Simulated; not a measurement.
Records of electronic-structure calculations.

```
Co2BiB2: relaxing a made-up structure
1.0
    -1.80553    1.80553    4.97610
     1.80553   -1.80553    4.97610
     1.80553    1.80553   -4.97610
Bi Co B
1 2 2
Direct
  0.00000 0.00000 0.00000
  0.25000 0.75000 0.50000
  0.75000 0.25000 0.50000
  0.67908 0.67908 0.00000
  0.32092 0.32092 0.00000
# method: DFT, PBEsol, plane-wave PAW, files of the set soft_1, scalar-relativistic, ferromagnetic start, cell and ions relaxed at zero pressure; PAW set soft_1
# program: unnamed code
# settings: cutoff 420 eV, 10×10×10 k-mesh, Fermi-Dirac occupations, smearing width 0.05 eV, collinear spin, PAW set soft 1, starting moments 0 2 2 0 0 μB
# cost: 1 run, 95 s in all on 4 threads of Arm Neoverse V2, shared host (the runs of this entry)
# notes: The program’s warnings: seeded moment not kept. Spin-orbit coupling is left out, which can matter for elements this heavy.
# space group, relaxed: I4/mmm
# conventional cell: a = 3.611, b = 3.611, c = 9.952 Å; α = 90.0°, β = 90.0°, γ = 90.0°
# volume per atom: 12.98 Å³ (guess 12.01)
# total moment: 0.00 μB in the cell of 5 atoms
```

[Logs are printed without paths, hosts, clocks, repeated set-up lines and the standing remarks that a program may print on its own settings, such as how far it seeks lower states.]

[Hosts, paths, dates, database ids (printed as entryN), source tags and the programs' standing remarks are cut or masked in the printed files.]
